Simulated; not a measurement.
## PtS2 (1T monolayer): G0W0 under other settings

A base run on PtS2 (1T monolayer), then changed inputs.

Main program and level: unnamed code; G0W0 on PBEsol, plane waves, PAW; PAW set soft_1.

In doubt: GW ran without a cut-off Coulomb interaction for the vacuum (step 4), so the values of those runs are not to be relied on.

## Step 1: The starting structure

The cell holds 3 atoms: 1 Pt and 2 S. Cell: a = 3.538 Å, b = 3.538 Å, c = 28.100 Å, α = 90.0°, β = 90.0°, γ = 120.0°. Vacuum lies along c.

The structure was relaxed with PBEsol. The runs that relaxed it are not among those shown. Spin-orbit coupling is left out unless a step names it. The Coulomb interaction is cut off across the vacuum.

## Step 2: The base run: 3×3×1 mesh, 274 empty bands, screening to 54 eV, PAW set soft_1 files

G0W0 replaces the xc potential by the self-energy, built once from these orbitals. Only a window of levels is corrected, while the sums run over the empty bands that the input names. This step takes PAW set soft_1 files.

File input.yaml:

```yaml
crystal:
  lattice:
    - [3.5379929514, 0.0, 0.0]
    - [-1.7689964757, 3.0639917743, 0.0]
    - [0.0, 0.0, 28.1]
  atoms:
    - { symbol: Pt, position: [0.0, 0.0, 0.5] }
    - { symbol: S, position: [0.3333333333, 0.6666666667, 0.5432342629] }
    - { symbol: S, position: [0.6666666667, 0.3333333333, 0.4567657371] }
  periodic: [true, true, false]
kpoints:
  mp_grid: { grid: [3, 3, 1] }
hamiltonian:
  xc: pbesol
  pseudopotentials: { kind: paw, paw: { folder: soft_1 }, xc_functional: pbe }
scf:
  occupations: { method: fixed }
gw:
  n_empty_bands: 274
  ecut_chi: 54.0
  qp_bands: [v2, c2]
  qp_kpoints: band_edges
  screening: { model: contour_deformation }
```

The run is started by

```sh
dft run input.yaml --threads 8 --pin off --max-ram 17510MiB --backend cpu --events-out ev --progress --plain --runs-dir out
```

Numbers of over 12 decimals in the logs are rounded to 6 here.

Output:

```text
Engine: dft, x86_64-unknown-linux-gnu
Pseudopotentials: kind: paw
Pseudopotential: Pt, paw, valence charge 18, recommended cutoff 420 eV (normal), soft_1/Pt.paw
Pseudopotential: S, paw, valence charge 6, recommended cutoff 420 eV (normal), soft_1/S.paw
Functional definition: PBEsol
  exchange = pbesol_x
  correlation = pbesol_c
Crystal: 3 atoms, lattice volume = 304.615 Å³
Basis set: ecut = 420 eV, 5919 PW (Γ)
Bands: 19, of which v1, the nominal top of the filled ones, is band 15 counted from 1 (14 counted from 0)
Symmetry: 12 space group operations
Space group: P-3m1 (ITA 164), of the structure as read, at distance tolerance 6.7e-5 Å
k-points: 3 of 9
Non-local potential: Pt, projectors of the file, l = 0: 3, l = 1: 2, l = 2: 2, l = 3: 1
Non-local potential: S, projectors of the file, l = 0: 2, l = 1: 2, l = 2: 1
PAW form: soft (Blöchl's): semilocal exchange-correlation on the pseudo side does not see the compensation charge
PAW frozen core: Pt, regenerated for the run's functional, and the local potential with it (the file was generated under x = pbe(κ = 0.804, μ = 0.219515), c = pbe(β = 0.066725))
PAW frozen core: S, regenerated for the run's functional, and the local potential with it (the file was generated under x = pbe(κ = 0.804, μ = 0.219515), c = pbe(β = 0.066725))
PAW one-centre angular grid: Pt, 590 points (default); XC on 64 Gauss nodes
PAW one-centre angular grid: S, 110 points (default); XC on 64 Gauss nodes
Initial density: superposition of atomic densities (neutral atoms: chi_scale 0, normalization atom)
Initial wavefunctions: pseudopotential atomic-orbital guess
Functional: x = pbesol(κ = 0.804, μ = 0.123457), c = pbesol(β = 0.046)
SCF iter   1: F=—  HF=-14157.767001 eV  |F-HF|=—  |Δ(HF+E_count)|=         —  Δρ=4.24e-2  dr2=6.40e0  ethr=3.10e-3  ⟨swp⟩=7.7  Hψ=376  notcnv=0  defer=5
preconditioner: auto → none  [insulator: Δε(μ)=2.608 eV  Ē_g=9.456 eV  n_scr=16 (ndim 8)  ℏωp=10.0 eV  f_vac=0.776  ε∞_Penn≈2.1]
SCF iter   2: F=—  HF=-14158.636045 eV  |F-HF|=—  |Δ(HF+E_count)|=   8.69e-1  Δρ=4.14e-2  dr2=1.05e1  ethr=3.10e-3  ⟨swp⟩=5.7  Hψ=224  notcnv=0  defer=6
SCF iter   3: F=—  HF=-14156.550110 eV  |F-HF|=—  |Δ(HF+E_count)|=    2.09e0  Δρ=1.15e-2  dr2=3.86e-1  ethr=3.10e-3  ⟨swp⟩=4.7  Hψ=188  notcnv=0  defer=6
SCF iter   4: F=—  HF=-14156.473390 eV  |F-HF|=—  |Δ(HF+E_count)|=   7.67e-2  Δρ=2.66e-3  dr2=2.15e-2  ethr=1.29e-3  ⟨swp⟩=3.3  Hψ=133  notcnv=0  defer=6
SCF iter   5: F=—  HF=-14156.466994 eV  |F-HF|=—  |Δ(HF+E_count)|=   6.40e-3  Δρ=5.70e-4  dr2=8.38e-4  ethr=7.16e-5  ⟨swp⟩=4.0  Hψ=140  notcnv=0  defer=6
SCF iter   6: F=—  HF=-14156.466781 eV  |F-HF|=—  |Δ(HF+E_count)|=   2.13e-4  Δρ=1.03e-4  dr2=6.68e-5  ethr=2.79e-6  ⟨swp⟩=3.3  Hψ=140  notcnv=0  defer=6
SCF iter   7: F=—  HF=-14156.466763 eV  |F-HF|=—  |Δ(HF+E_count)|=   1.76e-5  Δρ=2.76e-5  dr2=7.38e-7  ethr=2.23e-7  ⟨swp⟩=3.3  Hψ=121  notcnv=0  defer=6
SCF iter   8: F=—  HF=-14156.466764 eV  |F-HF|=—  |Δ(HF+E_count)|=   5.32e-7  Δρ=8.69e-6  dr2=3.60e-7  ethr=3.33e-10  ⟨swp⟩=20.0  Hψ=477  notcnv=0
SCF iter   9: F=-14156.466764 eV  HF=-14156.466764 eV  |F-HF|=2.17e-8  |Δ(HF+E_count)|=   6.42e-8  Δρ=2.44e-6  dr2=2.70e-8  ethr=3.33e-10  ⟨swp⟩=2.0  Hψ=159  notcnv=0
SCF 1 converged in 9 iterations: F = -14156.466764 eV  dr2 = 2.70e-8
[...]
NSCF: frozen V_eff on 3 k-points
G₀W₀ screening: q 1/3
[... further progress lines ...]
NSCF: frozen V_eff on 1 k-points
SCF converged after 9 iterations
Free energy (F): -14156.466764 eV
Harris-Foulkes:  -14156.466764 eV  (|F-HF|=2.17e-8)
Internal energy: -14156.466764 eV  (E = F + TS)
E sigma→0 (E₀):  -14156.466764 eV
Fermi energy:    -6.529548 eV
--- Per-component energies (eV) ---
  E_band       = -807.491850
  E_kinetic    = 805.777438
  E_local      = -47243.975924  (includes V_loc(G=0)·N_el)
  E_nonlocal   = 275.652119
  E_hartree    = 23064.728160
  E_xc         = -406.370083
  E_vxc        = -435.176132  (∫ρ·V_xc dr)
  E_paw        = -10530.041378  (= ΣΔE_a)
  E_vpaw       = -339.210085  (= ΣTr[D̂ρ^β])
  E_aug_tail   = 0.001110  (compensation charges beyond the density's cutoff)
  E_ewald      = 19877.350865
  E_core_change = 0.410930  (= ΣΔE_core)
  E_smearing   = -0.000000  (= −TS)
  E_closure    = 0.000000  (closes the sum)
  Σ components = -14156.466764   (vs F -14156.466764, Δ=0.00e0)
--- Band table (eV) ---
  k-point 0: bands = [... 11 lower, -7.0257, -7.0059, -6.5295, -6.5295, -2.9138, -2.9138, -0.7894, -0.5823]
  k-point 1: bands = [... 11 lower, -8.4218, -7.4415, -7.1402, -6.7027, -4.0629, -3.3140, -0.5829, 1.1174]
  k-point 2: bands = [... 11 lower, -8.8187, -8.5863, -6.9837, -6.9837, -4.0657, -4.0657, 0.7165, 2.7263]
--- G₀W₀: contour deformation, 6 samples at zero and on the imaginary axis and 1 off it, 9 q-points, 274 empty bands' worth ---
  eigenvalues of the whole cell's RPA ε∞ on this k-mesh (on a slab, of 1 + 4πα/V) = 1.1489, 2.6861, 2.6861; static W/v taken at q = 0 is 0.552919
  gw.qp_kpoints: band_edges: 3 of 3 stored k-points solved, in 1 pass; an edge of the gap read off the rows below is read off those points alone
    ik  band        ε_KS         Σx   Σc(E_QP)       V_xc       Z   E_QP_lin       E_QP  E_QP is
     0    14     -6.5295   -18.4560     1.8235   -16.4285  0.7399    -6.7344    -6.7335  root
     0    15     -6.5295   -18.4560     1.8235   -16.4285  0.7399    -6.7344    -6.7335  root
     0    16     -2.9138   -17.0153    -2.8955   -20.9272  0.7330    -1.8596    -1.8974  root
     0    17     -2.9138   -17.0153    -2.8955   -20.9272  0.7330    -1.8596    -1.8974  root
     1    14     -7.1402   -22.9960     2.9373   -19.8083  0.7340    -7.3922    -7.3906  root
     1    15     -6.7027   -21.7164     2.7170   -18.7162  0.7296    -6.9879    -6.9859  root
     1    16     -4.0629   -16.5104    -2.9089   -20.3647  0.7441    -3.0938    -3.1176  root
     1    17     -3.3140   -16.3716    -3.0269   -20.4209  0.7347    -2.2590    -2.2917  root
     2    14     -6.9837   -25.6550     3.5663   -21.8155  0.7266    -7.2588    -7.2568  root
     2    15     -6.9837   -25.6550     3.5663   -21.8155  0.7266    -7.2588    -7.2568  root
     2    16     -4.0657   -16.0140    -3.0329   -20.0152  0.7428    -3.0723    -3.0974  root
     2    17     -4.0657   -16.0140    -3.0329   -20.0152  0.7428    -3.0723    -3.0974  root
```

Run time: 5.2 s. Hardware: 8 threads of INTEL XEON PLATINUM 8581C at 2.10GHz (Emerald Rapids), shared host; peak memory 1.2 GiB; 29 s of CPU time.

Reading the cycles: dr2 is the Hartree energy of the density residual (eV), the measure of convergence; HF is the Harris–Foulkes estimate of the energy, which meets the free energy F at convergence.

Numbers from this step:

```
bands summed                                 : 289
plane waves in the screening matrix          : 273
q-points in the mesh                         : 9
G0W0 gap on the mesh                         : 3.616 eV
k of the valence top                         : 0, 0, 0
k of the conduction bottom                   : 0, 0.3333, 0
starting gap on the mesh                     : 2.464 eV
Z at the valence top                         : 0.7399
Z at the conduction bottom                   : 0.7441
least direct G0W0 gap on the computed points : 3.868 eV
```

The gap on the mesh goes from 2.46 eV to 3.62 eV, a correction of +1.15 eV. Between the two edge states, bare exchange in place of the xc potential would open the gap by 5.88 eV, and correlation takes back 4.73 eV.

## Step 3: Variant: taller cell

The cell differs from the one that the last finished run ended in (c 28.100 → 40.100 Å).

input.yaml, the sections that differ from step 2:

```yaml
crystal:
  lattice:
    - [3.5379929514, 0.0, 0.0]
    - [-1.7689964757, 3.0639917743, 0.0]
    - [0.0, 0.0, 40.1]
  atoms:
    - { symbol: Pt, position: [0.0, 0.0, 0.5] }
    - { symbol: S, position: [0.3333333333, 0.6666666667, 0.5302963289] }
    - { symbol: S, position: [0.6666666667, 0.3333333333, 0.4697036711] }
  periodic: [true, true, false]
gw:
  n_empty_bands: 391
  ecut_chi: 54.0
  qp_bands: [v2, c2]
  qp_kpoints: band_edges
  screening: { model: contour_deformation }
# kpoints, hamiltonian, scf: as in step 2
```

Output:

```text
[...]
Crystal: 3 atoms, lattice volume = 434.699 Å³
Basis set: ecut = 420 eV, 8421 PW (Γ)
Bands: 19, of which v1, the nominal top of the filled ones, is band 15 counted from 1 (14 counted from 0)
[... 1 set-up line as in the run before ...]
[...]
k-points: 3 of 9
[...]
SCF iter   1: F=—  HF=-14157.768373 eV  |F-HF|=—  |Δ(HF+E_count)|=         —  Δρ=3.56e-2  dr2=6.44e0  ethr=3.10e-3  ⟨swp⟩=7.3  Hψ=370  notcnv=0  defer=6
[...]
SCF iter   8: F=-14156.466697 eV  HF=-14156.466697 eV  |F-HF|=3.15e-8  |Δ(HF+E_count)|=   5.22e-7  Δρ=4.02e-6  dr2=6.64e-8  ethr=3.33e-10  ⟨swp⟩=25.0  Hψ=509  notcnv=0
SCF 1 converged in 8 iterations: F = -14156.466697 eV  dr2 = 6.64e-8
[...]
NSCF: frozen V_eff on 3 k-points
G₀W₀ screening: q 1/3
[... further progress lines ...]
[...]
SCF converged after 8 iterations
Free energy (F): -14156.466697 eV
[...]
Internal energy: -14156.466697 eV  (E = F + TS)
E sigma→0 (E₀):  -14156.466697 eV
Fermi energy:    -6.529607 eV
[...]
--- Band table (eV) ---
  k-point 0: bands = [... 11 lower, -7.0258, -7.0059, -6.5296, -6.5296, -2.9138, -2.9138, -0.7895, -0.5829]
  k-point 1: bands = [... 11 lower, -8.4219, -7.4416, -7.1403, -6.7028, -4.0630, -3.3141, -0.5829, 1.1171]
  k-point 2: bands = [... 11 lower, -8.8188, -8.5863, -6.9838, -6.9838, -4.0658, -4.0658, 0.7164, 2.7261]
[...]
bands read: the sum over 406 bands ends inside a degenerate multiplet in 1 slot, whose members it reads at an even weight; the widest, k=2: bands 406 to 407 (counted from 1) at 1/2 each
[...]
0    14     -6.5296   -18.4560     1.8203   -16.4285  0.7398    -6.7377    -6.7368  root
     0    15     -6.5296   -18.4560     1.8203   -16.4285  0.7398    -6.7377    -6.7368  root
     0    16     -2.9138   -17.0153    -2.8982   -20.9271  0.7329    -1.8626    -1.9002  root
     0    17     -2.9138   -17.0153    -2.8982   -20.9271  0.7329    -1.8626    -1.9002  root
     1    14     -7.1403   -22.9959     2.9348   -19.8082  0.7339    -7.3949    -7.3932  root
     1    15     -6.7028   -21.7164     2.7161   -18.7162  0.7295    -6.9889    -6.9868  root
     1    16     -4.0630   -16.5104    -2.9101   -20.3647  0.7440    -3.0951    -3.1188  root
     1    17     -3.3141   -16.3716    -3.0302   -20.4208  0.7346    -2.2626    -2.2950  root
     2    14     -6.9838   -25.6549     3.5644   -21.8155  0.7265    -7.2609    -7.2588  root
     2    15     -6.9838   -25.6549     3.5644   -21.8155  0.7265    -7.2609    -7.2588  root
     2    16     -4.0658   -16.0139    -3.0353   -20.0152  0.7428    -3.0748    -3.0998  root
     2    17     -4.0658   -16.0139    -3.0353   -20.0152  0.7428    -3.0748    -3.0998  root
```

Wall time 12 s (8 threads); peak memory 2.1 GiB.

The G0W0 gap on the mesh is 3.618 eV.

Against the base:

| setting | base | variant |
| --- | --- | --- |
| empty bands | 274 | 391 |
| cell height (Å) | 28.1 | 40.1 |

| quantity | variant | base |
| --- | --- | --- |
| starting gap on the mesh | 2.464 | 2.464 |
| G0W0 gap on the mesh | 3.618 | 3.616 |
| least direct G0W0 gap on the computed points | 3.868 | 3.868 |
| Z at the valence top | 0.740 | 0.740 |
| Z at the conduction bottom | 0.744 | 0.744 |

## Step 4: Variant: repeated sheets, Coulomb interaction not cut

The cell differs from the one that the last finished run ended in (c 40.100 → 26.400 Å).

input.yaml, the sections that differ from step 3:

```yaml
crystal:
  lattice:
    - [3.5379929514, 0.0, 0.0]
    - [-1.7689964757, 3.0639917743, 0.0]
    - [0.0, 0.0, 26.4]
  atoms:
    - { symbol: Pt, position: [0.0, 0.0, 0.5] }
    - { symbol: S, position: [0.3333333333, 0.6666666667, 0.5460182874] }
    - { symbol: S, position: [0.6666666667, 0.3333333333, 0.4539817126] }
  periodic: [true, true, true]
gw:
  n_empty_bands: 257
  ecut_chi: 54.0
  qp_bands: [v2, c2]
  qp_kpoints: band_edges
  screening: { model: contour_deformation }
# kpoints, hamiltonian, scf: as in step 3
```

Output:

```text
[...]
Crystal: 3 atoms, lattice volume = 286.186 Å³
Basis set: ecut = 420 eV, 5543 PW (Γ)
Bands: 19, of which v1, the nominal top of the filled ones, is band 15 counted from 1 (14 counted from 0)
[... 1 set-up line as in the run before ...]
[...]
k-points: 3 of 9
[...]
SCF iter   1: F=—  HF=-14157.774657 eV  |F-HF|=—  |Δ(HF+E_count)|=         —  Δρ=4.43e-2  dr2=6.60e0  ethr=3.10e-3  ⟨swp⟩=5.0  Hψ=305  notcnv=0  defer=4
[...]
SCF iter   9: F=-14156.466720 eV  HF=-14156.466720 eV  |F-HF|=2.21e-9  |Δ(HF+E_count)|=   3.97e-8  Δρ=1.24e-6  dr2=3.10e-9  ethr=3.33e-10  ⟨swp⟩=3.0  Hψ=118  notcnv=0
SCF 1 converged in 9 iterations: F = -14156.466720 eV  dr2 = 3.10e-9
[...]
G₀W₀ screening: q 1/3
[... further progress lines ...]
[...]
SCF converged after 9 iterations
Free energy (F): -14156.466720 eV
[...]
Internal energy: -14156.466720 eV  (E = F + TS)
E sigma→0 (E₀):  -14156.466720 eV
Fermi energy:    -3.406339 eV
[...]
--- Band table (eV) ---
  k-point 0: bands = [... 11 lower, -3.9024, -3.8826, -3.4063, -3.4063, 0.2095, 0.2095, 2.3327, 2.5405]
  k-point 1: bands = [... 11 lower, -5.2985, -4.3182, -4.0169, -3.5795, -0.9397, -0.1908, 2.5404, 4.2397]
  k-point 2: bands = [... 11 lower, -5.6954, -5.4631, -3.8604, -3.8604, -0.9425, -0.9425, 3.8397, 5.8494]
[...]
0    14     -3.4063   -18.5337     1.9005   -16.4285  0.7382    -3.6120    -3.6111  root
     0    15     -3.4063   -18.5337     1.9005   -16.4285  0.7382    -3.6120    -3.6111  root
     0    16      0.2095   -16.9492    -2.9410   -20.9272  0.7313     1.2863     1.2465  root
     0    17      0.2095   -16.9492    -2.9410   -20.9272  0.7313     1.2863     1.2465  root
     1    14     -4.0169   -23.0443     3.0105   -19.8085  0.7324    -4.2435    -4.2422  root
     1    15     -3.5795   -21.7745     2.7909   -18.7165  0.7280    -3.8483    -3.8465  root
     1    16     -0.9397   -16.4602    -2.9506   -20.3647  0.7423     0.0384     0.0142  root
     1    17     -0.1908   -16.3148    -3.0723   -20.4209  0.7330     0.8766     0.8431  root
     2    14     -3.8604   -25.6942     3.6376   -21.8156  0.7250    -4.1029    -4.1013  root
     2    15     -3.8604   -25.6942     3.6376   -21.8156  0.7250    -4.1029    -4.1013  root
     2    16     -0.9425   -15.9656    -3.0754   -20.0152  0.7411     0.0571     0.0318  root
     2    17     -0.9425   -15.9656    -3.0754   -20.0152  0.7411     0.0571     0.0318  root
```

Elapsed: 4.1 s, on 8 threads; peak memory 1.1 GiB.

Against the base:

| setting | base | variant |
| --- | --- | --- |
| empty bands | 274 | 257 |
| cell height (Å) | 28.1 | 26.4 |
| Coulomb cut-off | across the vacuum | none |

| quantity | variant | base |
| --- | --- | --- |
| starting gap on the mesh | 2.464 | 2.464 |
| G0W0 gap on the mesh | 3.625 | 3.616 |
| least direct G0W0 gap on the computed points | 3.861 | 3.868 |
| Z at the valence top | 0.738 | 0.740 |
| Z at the conduction bottom | 0.742 | 0.744 |

## Step 5: Outcome

```json
{"base": "3.62 eV, 5.2 s", "taller cell": "3.62 eV, 12 s", "repeated sheets, Coulomb interaction not cut": "3.63 eV, 4.1 s"}
```

Taller cell: the gap moves by +0.002 eV and the time by a factor of 2.4. The variant differs from the base in empty bands and cell height together, so the change can't be laid to one of them. Repeated sheets, Coulomb interaction not cut: the gap moves by +0.01 eV; such settings are too crude to quote. The variant differs from the base in empty bands, cell height and Coulomb cut-off together, so the change can't be laid to one of them. All runs here use a coarse mesh and modest cutoffs; they test settings and are not final values. Mesh or cutoff lie under what a gap needs, so these runs test behaviour and cost; their gaps are not to be quoted. The mesh in the plane is coarse for a sheet; gap and any exciton binding can still move on denser ones. The runs have no spin polarisation. For a closed low-spin shell that is the natural state; where a d or f shell is open it is a constraint, and the gap is then not the crystal's own. With d states at the gap, one-shot GW leans hard on its start. The many-body steps are scalar-relativistic: spin-orbit coupling is not in them.

[Paths, hosts, dates, memory and timing lines, banners, echoed tables and standing remarks are left out of the program output.]

[Logs are printed without paths, hosts, clocks, repeated set-up lines and the standing remarks that a program may print on its own settings, such as how far it seeks lower states.]

[Runs of the session that timed out or met a known fault of the program may be left out.]

[Cells called generated may have been cut or substituted from an entry of the Crystallography Open Database or the Materials Project.]

[Hosts, paths, dates, database ids (printed as entryN), source tags and the programs' standing remarks are cut or masked in the printed files.]
